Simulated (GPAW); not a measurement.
# Calculated records

## Quasiparticle gap of Te2W (bilayer of trigonal-prismatic sheets, stacked parallel) in GPAW

The cell holds 6 atoms: 2 W and 4 Te. Its edges and angles: a = 3.466 Å, b = 3.466 Å, c = 21.500 Å, α = 90.0°, β = 90.0°, γ = 120.0°. It derives from Te2W. Vacuum lies along c.

| Item | Value |
| --- | --- |
| method | DFT, LDA, plane waves, PAW (and 1 further level or step) |
| program | GPAW 26.7.0 |
| settings of one run | cutoff 550 eV, GPAW PAW setups 1.2.1 data release, 9×9×1 k-mesh |
| cost | 5 runs, 17 min in all on 8 MPI ranks of Arm Neoverse V1, shared host (the runs of this entry) |
| notes | Values taken over the cell’s volume include its vacuum. The start is a generated structure, not a measured one. Limits: no spin-orbit coupling. Only 2 of the mesh’s irreducible points were corrected, so a valley elsewhere could overtake. Bands and cutoff are finite, so the gap is not at the basis limit. The miss can reach some tenths of an eV and take either sign; the mesh is an error of its own. |
| LDA gap | 1.12 eV, indirect |
| G0W0 gap on the mesh | 1.74 eV |
| G0W0 gap over the zone (rigid shift) | 1.69 eV |
| GW settings | 9×9×1 mesh, 168 bands, screening to 48 eV, full frequency, Hilbert transform |
| known limits | not at the basis limit; no spin-orbit coupling |

G0W0 moves the gap on the mesh from 1.17 eV to 1.74 eV (+0.57 eV), with Z of 0.74 and 0.74 at the edges. The mesh misses the band edges by 0.05 eV in all; a rigid shift gives 1.69 eV for the zone.

[Runs of the session that timed out or met a known fault of the program may be left out.]

[Hosts, paths, dates, database ids (printed as entryN), source tags and the programs' standing remarks are cut or masked in the printed files.]
